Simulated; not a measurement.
# Simulated STM of Pd(110)-(1x2)-Sb surface alloy, part 2 of 3

What would an STM show on Pd(110)-(1x2)-Sb surface alloy at several biases?

Plane-wave DFT, PBE-D3(BJ), built-in PAW (the session's first sound run).

So far, work function, upper face (eV): step 2 (relaxation) 4.37.

### Step 3. Band densities for the images

This step: plane-wave DFT, PBE-D3(BJ), built-in PAW; Tersoff-Hamann images.

In the Tersoff-Hamann model the current follows the density of the states between the Fermi level and the bias, at the tip's place. That density is a faint tail, so the mesh is dense, empty bands are added and converged tightly, and narrow windows give the spectrum.

input.yaml

```yaml
crystal:
  lattice:
    - [7.78, 0.0, 0.0]
    - [0.0, 2.7506453788, 0.0]
    - [0.0, 0.0, 22.8012907576]
  atoms:
    - { symbol: Pd, position: [0.0, 0.0, 0.3727859133] }
    - { symbol: Pd, position: [0.5, 0.0, 0.3727859133] }
    - { symbol: Pd, position: [0.25, 0.5, 0.4331036692] }
    - { symbol: Pd, position: [0.75, 0.5, 0.4331036692] }
    - { symbol: Pd, position: [0.0, 0.0, 0.493634832] }
    - { symbol: Pd, position: [0.5, 0.0, 0.493968162] }
    - { symbol: Pd, position: [0.2512425296, 0.5, 0.5585665238] }
    - { symbol: Pd, position: [0.7487574704, 0.5, 0.5585665238] }
    - { symbol: Pd, position: [0.0, 0.0, 0.6136238487] }
    - { symbol: Sb, position: [0.5, 0.0, 0.6156575063] }
kpoints:
  mp_grid: { grid: [8, 22, 1] }
hamiltonian:
  xc: pbe
  dispersion: d3bj
scf:
  occupations: { method: fermi_dirac, width: 0.05 }
  convergence: { dr2_threshold: 1.0e-09 }
  n_extra_bands: 22
efield:
  axis: 3
  dipole_correction: true
  ramp_position: 0.97
  ramp_width: 0.06
output:
  band_densities:
    - { e_range: [-0.05, 0] }
    - { e_range: [-0.4, 0] }
    - { e_range: [-1.2, 0] }
    - { e_range: [0, 0.05] }
    - { e_range: [0, 0.4] }
    - { e_range: [0, 1.2] }
    - { e_range: [-2.0, -1.8] }
    - { e_range: [-1.8, -1.6] }
    - { e_range: [-1.6, -1.4] }
    - { e_range: [-1.4, -1.2] }
    - { e_range: [-1.2, -1.0] }
    - { e_range: [-1.0, -0.8] }
    - { e_range: [-0.8, -0.6] }
    - { e_range: [-0.6, -0.4] }
    - { e_range: [-0.4, -0.2] }
    - { e_range: [-0.2, 0.0] }
    - { e_range: [0.0, 0.2] }
    - { e_range: [0.2, 0.4] }
    - { e_range: [0.4, 0.6] }
    - { e_range: [0.6, 0.8] }
    - { e_range: [0.8, 1.0] }
    - { e_range: [1.0, 1.2] }
    - { e_range: [1.2, 1.4] }
    - { e_range: [1.4, 1.6] }
    - { e_range: [1.6, 1.8] }
    - { e_range: [1.8, 2.0] }
  band_residual_tolerance: 0.0001
  dos: { projected: true, e_range: [-5, 4] }
  write_potential: true
  write_density: true
  volumetric_format: npy
```

On the command line:

```console
$ dft run input.yaml --threads 4 --pin off --max-ram 6144MiB --backend cpu --events-out ev --progress --plain --runs-dir out
```

Numbers of over 12 decimals in the logs are rounded to 6 here.

What it wrote:

```text
[...]
Crystal: 10 atoms, lattice volume = 487.948 Å³
Basis set: ecut = 420 eV, 9571 PW (Γ)
Bands: 111, of which v1, the nominal top of the filled ones, is band 89 counted from 1 (88 counted from 0)
Symmetry: 4 space group operations
[...]
k-points: 60 of 176
[...]
SCF iter   1: F=—  HF=-69242.050318 eV  |F-HF|=—  |Δ(HF+E_count)|=         —  Δρ=5.78e-3  dr2=6.48e-1  ethr=1.77e-3  p=0.064 e·Å  D=2.39e-2 V/Å  ΔV_dip=-0.54 eV  dr2_dipole=9.20e-2  V_vac-E_F(+/−)=4.13/4.67 eV  ⟨swp⟩=8.2  Hψ=31143  notcnv=0  defer=381
[...]
SCF iter  14: F=-69242.026767 eV  HF=-69242.026767 eV  |F-HF|=1.02e-10  |Δ(HF+E_count)|=   2.39e-9  Δρ=2.55e-7  dr2=6.88e-10  ethr=1.00e-12  p=0.053 e·Å  D=1.95e-2 V/Å  ΔV_dip=-0.44 eV  dr2_dipole=7.04e-14  V_vac-E_F(+/−)=4.38/4.83 eV  ⟨swp⟩=21.4  Hψ=30893  notcnv=0
SCF 1 converged in 14 iterations: F = -69242.026767 eV  dr2 = 6.88e-10
[...]
SCF converged after 14 iterations
Free energy (F): -69242.026767 eV
[...]
Internal energy: -69241.868914 eV  (E = F + TS)
E sigma→0 (E₀):  -69241.947841 eV
Entropy (-TS):   -0.157854 eV (-15.785 meV/atom)
Fermi energy:    2.910326 eV
Dipole field:    D = 0.019476 V/Å  (p = 0.052519 e·Å, saw-weighted, corrected)
Work function:   Φ+ = 4.3840 eV   Φ− = 4.8281 eV
[...]
--- Band table (eV; the first three rows and the last of 60) ---
  k-point 0: bands = [... 85 lower, 2.5508, 2.7361, 2.7605, 2.7987, 2.8006, 2.8491, 3.0139, 3.0898, ... 18 higher]
  k-point 1: bands = [... 85 lower, 2.4787, 2.6520, 2.7127, 2.7329, 2.8006, 3.0158, 3.0722, 3.0803, ... 18 higher]
  k-point 2: bands = [... 85 lower, 2.3885, 2.4694, 2.6030, 2.7241, 2.8158, 2.9424, 3.3459, 3.3733, ... 18 higher]
  k-point 59: bands = [... 85 lower, 2.9825, 2.9954, 3.0559, 4.4361, 4.7577, 5.3318, 5.5550, 6.2246, ... 18 higher]
--- Band densities, each state counted as filled ---
  window                                       electrons  max residual (eV)  cut levels
  e_range: [-0.05, 0]                           1.215909             4.1e-6           0
  e_range: [-0.4, 0]                            8.431818             4.1e-6           0
  e_range: [-1.2, 0]                           25.397727             4.1e-6           0
  e_range: [0, 0.05]                            0.806818             1.0e-5           0
  e_range: [0, 0.4]                             3.250000             4.2e-5           0
  e_range: [0, 1.2]                             6.261364             4.7e-5           0
  e_range: [-2, -1.8]                           4.136364             2.6e-6           0
  e_range: [-1.8, -1.6]                         3.125000             2.4e-6           0
  e_range: [-1.6, -1.4]                         4.079545             2.4e-6           0
  e_range: [-1.4, -1.2]                         4.011364             2.4e-6           0
  e_range: [-1.2, -1]                           3.920455             2.7e-6           0
  e_range: [-1, -0.8]                           4.011364             2.3e-6           0
  e_range: [-0.8, -0.6]                         4.443182             2.2e-6           0
  e_range: [-0.6, -0.4]                         4.590909             2.7e-6           0
  e_range: [-0.4, -0.2]                         3.761364             2.8e-6           0
  e_range: [-0.2, 0]                            4.670455             4.1e-6           0
  e_range: [0, 0.2]                             2.704545             3.7e-5           0
  e_range: [0.2, 0.4]                           0.545455             4.2e-5           0
  e_range: [0.4, 0.6]                           0.806818             4.4e-5           0
  e_range: [0.6, 0.8]                           0.875000             4.7e-5           0
  e_range: [0.8, 1]                             0.602273             4.6e-5           0
  e_range: [1, 1.2]                             0.727273             3.7e-5           0
  e_range: [1.2, 1.4]                           0.761364             3.9e-5           0
  e_range: [1.4, 1.6]                           0.681818             2.2e-5           0
  e_range: [1.6, 1.8]                           0.454545             4.2e-5           0
  e_range: [1.8, 2]                             0.602273             3.2e-5           0
```

Wall time 2.8 min (4 threads of Arm Neoverse V1, shared host); peak memory 3.5 GiB; 11 min of CPU time.

Numbers from this step:

| Quantity | Value |
| --- | --- |
| energy at zero smearing | -69241.9478 eV |
| work function, upper face | 4.384 eV |
| work function, lower face | 4.828 eV |
| dipole along the normal | 0.05252 e·Å |
| decay constant at -0.05 V | 1.130 Å⁻¹ |
| decay constant at -0.4 V | 1.147 Å⁻¹ |
| decay constant at -1.2 V | 1.216 Å⁻¹ |
| decay constant at +0.05 V | 1.147 Å⁻¹ |
| decay constant at +0.4 V | 1.124 Å⁻¹ |
| decay constant at +1.2 V | 1.056 Å⁻¹ |
| step between the vacuum levels | -0.4441 eV |

Tip height over the top atom over a1 and a2. Constant current at the density 2.438e-06 e/Å^3, sample bias +0.05 V.

Ten even steps from '0' (3.35 Å) to '9' (3.70 Å):
```
444322224578999987542222344
444322223568999986532222344
443322123568899886532122334
333221123467899876432112233
332211112457888875421111223
222110012356788765321001122
221100012346777764321000112
111100001345677654310000111
111000001245666654210000011
111000001245666654210000011
111000001245666654210000011
111100001345677654310000111
221100012346777764321000112
222110012356788765321001122
332211112457888875421111223
333221123467899876432112233
443322123568899886532122334
444322223568999986532222344
444322224578999987542222344
444332224578999987542223344
```
Columns: a1 from 0 to 0.963; rows upwards: a2 from 0 to 0.95.

Tip height over the top atom over a1 and a2. Constant current at the density 2.664e-05 e/Å^3, sample bias +0.4 V.

Ten even steps from '0' (3.40 Å) to '9' (3.60 Å):
```
988653333568999986533335688
987653223567899876532235678
887643223467888876432234678
877542222456788765422224577
776532112345677654321123567
765432111245566554211123456
665421001234555543210012456
655321000123444432100012355
554321000123344332100012345
554320000122333322100002345
554321000123344332100012345
655321000123444432100012355
665421001234555543210012456
765432111245566554211123456
776532112345677654321123567
877542222456788765422224577
887643223467888876432234678
987653223567899876532235678
988653333568999986533335688
998653334578999987543335689
```
Columns: a1 from 0 to 0.963; rows upwards: a2 from 0 to 0.95.

Tip height over the top atom over a1 and a2. Constant current at the density 1.621e-04 e/Å^3, sample bias +1.2 V.

Ten even steps from '_' (3.28 Å) to '@' (3.65 Å):
```
@@@@%%**++--....::==**%%@@@@@@@@%%**==::....--++**%%@@
@@@@%%**++--....::==**##@@@@@@@@##**==::....--++**%%@@
@@@@%%**++--....::--**##@@@@@@@@##**--::....--++**%%@@
@@@@%%**==::..__..--++##%%@@@@%%##++--..__..::==**%%@@
@@%%%%**==::..__..--++##%%@@@@%%##++--..__..::==**%%%%
@@%%##**==::..__..--++##%%@@@@%%##++--..__..::==**##%%
@@%%##**==::____..::++**%%%%%%%%**++::..____::==**##%%
@@%%##**==::______::==**%%%%%%%%**==::______::==**##%%
%%%%##**==::______::==**##%%%%##**==::______::==**##%%
%%%%##**==::______::==**##%%%%##**==::______::==**##%%
%%%%##**==::______::==**##%%%%##**==::______::==**##%%
@@%%##**==::______::==**%%%%%%%%**==::______::==**##%%
@@%%##**==::____..::++**%%%%%%%%**++::..____::==**##%%
@@%%##**==::..__..--++##%%@@@@%%##++--..__..::==**##%%
@@%%%%**==::..__..--++##%%@@@@%%##++--..__..::==**%%%%
@@@@%%**==::..__..--++##%%@@@@%%##++--..__..::==**%%@@
@@@@%%**++--....::--**##@@@@@@@@##**--::....--++**%%@@
@@@@%%**++--....::==**##@@@@@@@@##**==::....--++**%%@@
@@@@%%**++--....::==**%%@@@@@@@@%%**==::....--++**%%@@
@@@@%%**++--....::==**%%@@@@@@@@%%**==::....--++**%%@@
```
Columns: a1 from 0 to 0.963; rows upwards: a2 from 0 to 0.95.

Tip height over the top atom over a1 and a2. Constant current at the density 7.845e-05 e/Å^3, sample bias -1.2 V.

Values in Å, 12 rows by 16 columns, each cell a mean:
```
3.57 3.53 3.47 3.38 3.36 3.45 3.58 3.67 3.69 3.64 3.53 3.41 3.35 3.41 3.50 3.55
3.56 3.53 3.46 3.37 3.36 3.44 3.57 3.66 3.68 3.63 3.52 3.40 3.35 3.41 3.49 3.55
3.55 3.52 3.45 3.36 3.34 3.42 3.56 3.64 3.66 3.61 3.50 3.38 3.33 3.40 3.48 3.54
3.54 3.51 3.44 3.35 3.32 3.40 3.53 3.62 3.64 3.59 3.48 3.36 3.32 3.39 3.47 3.53
3.53 3.50 3.43 3.34 3.31 3.39 3.52 3.60 3.62 3.58 3.46 3.35 3.31 3.38 3.46 3.52
3.53 3.50 3.43 3.33 3.31 3.38 3.51 3.60 3.62 3.57 3.46 3.34 3.30 3.37 3.46 3.51
3.53 3.50 3.43 3.34 3.31 3.38 3.51 3.60 3.62 3.57 3.46 3.34 3.30 3.37 3.46 3.52
3.54 3.51 3.44 3.34 3.32 3.40 3.53 3.61 3.63 3.59 3.47 3.36 3.31 3.38 3.47 3.52
3.55 3.51 3.45 3.36 3.33 3.42 3.55 3.63 3.65 3.60 3.49 3.37 3.33 3.39 3.48 3.53
3.56 3.52 3.46 3.37 3.35 3.44 3.57 3.65 3.67 3.62 3.51 3.39 3.34 3.40 3.49 3.54
3.56 3.53 3.46 3.38 3.36 3.45 3.58 3.66 3.68 3.64 3.53 3.41 3.35 3.41 3.49 3.55
3.57 3.54 3.47 3.38 3.37 3.45 3.59 3.67 3.69 3.64 3.53 3.41 3.36 3.42 3.50 3.55
```
Columns: a1 from 0 to 0.963; rows upwards: a2 from 0 to 0.95.

Density over a1 and a2. Constant height 3.5 Å over the top atom, sample bias +1.2 V.

Ten even steps from '_' (1.08 × 1e-4 e/Å³) to '@' (2.28 × 1e-4 e/Å³):
```
@@%%##++--::____..::==##%%@@@@%%##==::..____::--++##%%
@@%%##++--..____..::==**%%@@@@%%**==::..____..--++##%%
%%%%##++--..____..::==**%%@@@@%%**==::..____..--++##%%
%%%%##++--..____..::==**%%@@@@%%**==::..____..--++##%%
%%%%**++--..______::==**##%%%%##**==::______..--++**%%
%%%%**++--..______::--++##%%%%##++--::______..--++**%%
%%##**==--..______..--++##%%%%##++--..______..--==**##
%%##**==--..______..--++**####**++--..______..--==**##
%%##**==--..______..--++**####**++--..______..--==**##
%%##**==--..______..--++**####**++--..______..--==**##
%%##**==--..______..--++**####**++--..______..--==**##
%%##**==--..______..--++**####**++--..______..--==**##
%%##**==--..______..--++##%%%%##++--..______..--==**##
%%%%**++--..______::--++##%%%%##++--::______..--++**%%
%%%%**++--..______::==**##%%%%##**==::______..--++**%%
%%%%##++--..____..::==**%%@@@@%%**==::..____..--++##%%
%%%%##++--..____..::==**%%@@@@%%**==::..____..--++##%%
@@%%##++--..____..::==**%%@@@@%%**==::..____..--++##%%
@@%%##++--::____..::==##%%@@@@%%##==::..____::--++##%%
@@%%##++--::____..::==##%%@@@@%%##==::..____::--++##%%
```
Columns: a1 from 0 to 0.963; rows upwards: a2 from 0 to 0.95.

Local density of states 4 A over the top atom against energy, zero at the Fermi level; values in e/(Å³ eV):

| energy (eV) | mean over the cell | over Sb (atom 10) | over Pd (atom 9) |
| --- | --- | --- | --- |
| -1.90 | 4.1e-6 | 9.2e-6 | 2.9e-6 |
| -1.70 | 4.9e-6 | 1.1e-5 | 3.3e-6 |
| -1.50 | 8.0e-6 | 1.5e-5 | 1.0e-5 |
| -1.30 | 1.1e-5 | 1.5e-5 | 1.7e-5 |
| -1.10 | 1.2e-5 | 1.8e-5 | 1.5e-5 |
| -0.90 | 1.9e-5 | 2.6e-5 | 2.3e-5 |
| -0.70 | 2.4e-5 | 4.4e-5 | 2.6e-5 |
| -0.50 | 1.9e-5 | 3.5e-5 | 1.5e-5 |
| -0.30 | 1.3e-5 | 1.7e-5 | 1.6e-5 |
| -0.10 | 2.9e-5 | 3.5e-5 | 3.6e-5 |
| -0.03 | 4.1e-5 | 4.6e-5 | 5.6e-5 |
| 0.03 | 1.6e-5 | 2.3e-5 | 1.5e-5 |
| 0.10 | 2.7e-5 | 3.6e-5 | 2.9e-5 |
| 0.30 | 1.7e-5 | 1.3e-5 | 2.3e-5 |
| 0.50 | 5.1e-5 | 3.1e-5 | 9.1e-5 |
| 0.70 | 5.2e-5 | 5.6e-5 | 9.6e-5 |
| 0.90 | 7.3e-5 | 1.3e-4 | 6.4e-5 |
| 1.10 | 6.4e-5 | 9.7e-5 | 6.1e-5 |
| 1.30 | 5.7e-5 | 7.7e-5 | 7.8e-5 |
| 1.50 | 7.6e-5 | 1.3e-4 | 5.9e-5 |
| 1.70 | 6.0e-5 | 5.5e-5 | 8.6e-5 |
| 1.90 | 8.5e-5 | 1.2e-4 | 7.4e-5 |

States from 0 to 0.05 eV. Table of planar mean of the window's density by height over the top atom:

| height over the top atom (Å) | planar mean of the window's density (e/Å³) |
| --- | --- |
| 1.50 | 2.1e-4 |
| 1.75 | 1.2e-4 |
| 2.00 | 7.1e-5 |
| 2.25 | 4.1e-5 |
| 2.50 | 2.3e-5 |
| 2.75 | 1.3e-5 |
| 3.00 | 7.6e-6 |
| 3.25 | 4.3e-6 |
| 3.50 | 2.4e-6 |
| 3.75 | 1.4e-6 |
| 4.00 | 7.8e-7 |
| 4.25 | 4.4e-7 |
| 4.50 | 2.5e-7 |
| 4.75 | 1.4e-7 |
| 5.00 | 7.7e-8 |
| 5.25 | 4.3e-8 |
| 5.50 | 2.4e-8 |
| 5.75 | 1.4e-8 |
| 6.00 | 7.6e-9 |
| 6.25 | 4.2e-9 |
| 6.50 | 2.4e-9 |
| 6.75 | 1.3e-9 |
| 7.00 | 7.5e-10 |

Projected DOS per atom over height of the atomic layer and energy from the Fermi level. Layers: Pd2 Pd2 Pd2 Pd2 SbPd from below.

Ten even steps from '0' (0.02 states/eV) to '9' (2.89 states/eV), each cell a mean:
```
00000
00000
00000
00000
00000
00000
00001
00001
00001
65423
98544
97556
95755
94555
85664
87875
77673
69573
25463
26772
15962
02452
```
Columns: height of the atomic layer (Å) from 8.5 to 14.0 (not evenly spaced); rows upwards: energy from the Fermi level (eV) from -4.97 to 3.92.

Band density in the ca plane at fractional y = 0.000, with atoms of Pd and Sb within 0.2 Å of it.

Values in units of 1e-2 Å⁻³, 11 rows by 16 columns, each cell a mean:
```
0.0 0.8 5.4 1.5 1.7 4.2 0.8 1.9 3.0 0.3 0.0 0.0 0.0 0.0 0.0 0.0
0.0 0.2 0.6 0.1 0.1 0.2 0.1 0.2 0.4 0.1 0.0 0.0 0.0 0.0 0.0 0.0
0.0 0.0 0.1 0.1 0.1 0.0 0.1 0.1 0.0 0.0 0.0 0.0 0.0 0.0 0.0 0.0
0.0 0.1 0.2 0.1 0.1 0.1 0.1 0.1 0.1 0.1 0.0 0.0 0.0 0.0 0.0 0.0
0.0 0.3 2.1 0.6 1.0 3.6 0.4 0.1 0.2 0.2 0.0 0.0 0.0 0.0 0.0 0.0
0.0 0.4 4.3 1.0 1.3 6.4 0.5 0.1 0.2 0.2 0.0 0.0 0.0 0.0 0.0 0.0
0.0 0.2 1.2 0.3 0.6 1.8 0.3 0.1 0.2 0.1 0.0 0.0 0.0 0.0 0.0 0.0
0.0 0.1 0.1 0.0 0.1 0.1 0.1 0.1 0.1 0.0 0.0 0.0 0.0 0.0 0.0 0.0
0.0 0.1 0.1 0.1 0.1 0.0 0.1 0.1 0.1 0.0 0.0 0.0 0.0 0.0 0.0 0.0
0.0 0.3 1.4 0.3 0.2 0.6 0.2 0.4 0.8 0.1 0.0 0.0 0.0 0.0 0.0 0.0
0.0 1.1 7.0 2.3 2.7 6.7 1.2 2.7 3.9 0.4 0.0 0.0 0.0 0.0 0.0 0.0
```
Columns run along c (16.0 Å, from fractional 0.26 to 0.97 of the cell), rows up along a (7.8 Å). Atoms in or near the plane, at fractional coordinates: Pd at (0.37, 0.00), Pd at (0.37, 0.50), Pd at (0.49, 0.00), Pd at (0.49, 0.50), Pd at (0.61, 0.00), Sb at (0.62, 0.50).

Band density in the ca plane at fractional y = 0.000, with atoms of Pd and Sb within 0.2 Å of it.

Values in Å⁻³, 11 rows by 16 columns, each cell a mean:
```
0.00 0.05 0.38 0.10 0.10 0.38 0.05 0.14 0.21 0.02 0.00 0.00 0.00 0.00 0.00 0.00
0.00 0.01 0.04 0.01 0.01 0.04 0.01 0.01 0.03 0.00 0.00 0.00 0.00 0.00 0.00 0.00
0.00 0.00 0.00 0.01 0.00 0.00 0.00 0.00 0.00 0.00 0.00 0.00 0.00 0.00 0.00 0.00
0.00 0.01 0.02 0.00 0.00 0.01 0.00 0.00 0.00 0.00 0.00 0.00 0.00 0.00 0.00 0.00
0.00 0.05 0.30 0.09 0.05 0.21 0.02 0.00 0.01 0.01 0.00 0.00 0.00 0.00 0.00 0.00
0.00 0.08 0.61 0.20 0.09 0.37 0.04 0.01 0.01 0.01 0.00 0.00 0.00 0.00 0.00 0.00
0.00 0.03 0.17 0.05 0.03 0.12 0.01 0.00 0.01 0.01 0.00 0.00 0.00 0.00 0.00 0.00
0.00 0.01 0.01 0.00 0.00 0.00 0.00 0.00 0.00 0.00 0.00 0.00 0.00 0.00 0.00 0.00
0.00 0.00 0.01 0.01 0.00 0.00 0.00 0.00 0.00 0.00 0.00 0.00 0.00 0.00 0.00 0.00
0.00 0.02 0.09 0.02 0.02 0.09 0.01 0.03 0.06 0.01 0.00 0.00 0.00 0.00 0.00 0.00
0.00 0.07 0.50 0.16 0.16 0.51 0.07 0.22 0.29 0.02 0.00 0.00 0.00 0.00 0.00 0.00
```
Columns run along c (16.0 Å, from fractional 0.26 to 0.97 of the cell), rows up along a (7.8 Å). Atoms in or near the plane, at fractional coordinates: Pd at (0.37, 0.00), Pd at (0.37, 0.50), Pd at (0.49, 0.00), Pd at (0.49, 0.50), Pd at (0.61, 0.00), Sb at (0.62, 0.50).

Band density in the ca plane at fractional y = 0.000, with atoms of Pd and Sb within 0.2 Å of it.

Ten steps, logarithmic in the rise over the least value, from '0' (0.0 Å⁻³) to '9' (2.3 Å⁻³), each cell a mean:
```
00125799862258987314799863100000000000000000
00024678641136775212577753100000000000000000
00012344320013443101244432100000000000000000
00001121101111111010012211000000000000000000
00000010011110000111100000000000000000000000
00000110011110000111100000000000000000000000
00001122101111111011100000000000000000000000
00012345320012332100111111000000000000000000
00124678742135765211101122100000000000000000
00135899963147886321111122100000000000000000
00135899973147886421112122100000000000000000
00124789852136775311101122100000000000000000
00013466531024553100111121100000000000000000
00011233210011221000001110000000000000000000
00000111011110000111100000000000000000000000
00000000011110000111100000000000000000000000
00000111011110000111011110000000000000000000
00011233210012322100123321000000000000000000
00013566531024654201466542100000000000000000
00124789852147886313688863100000000000000000
00125899963258987414799863100000000000000000
```
Columns run along c (16.0 Å, from fractional 0.26 to 0.97 of the cell), rows up along a (7.8 Å). Atoms in or near the plane, at fractional coordinates: Pd at (0.37, 0.00), Pd at (0.37, 0.50), Pd at (0.49, 0.00), Pd at (0.49, 0.50), Pd at (0.61, 0.00), Sb at (0.62, 0.50).

By hand: a state at energy E under a flat barrier decays with κ = 0.512 √(barrier in eV) Å⁻¹. For the window at +0.05 V the mean barrier is 4.38 − (+0.03) = 4.36 eV, so κ = 1.07 Å⁻¹ for states at the zone centre; the fit gives 1.15 Å⁻¹. It is larger, as for states with momentum along the surface, which decay faster.

Over the biases and setpoints the corrugation runs from 0.20 to 0.40 Å.

[end of part 2 of 3]

[Logs are printed without paths, hosts, clocks, repeated set-up lines and the standing remarks that a program may print on its own settings, such as how far it seeks lower states.]

[Hosts, paths, dates, database ids (printed as entryN), source tags and the programs' standing remarks are cut or masked in the printed files.]
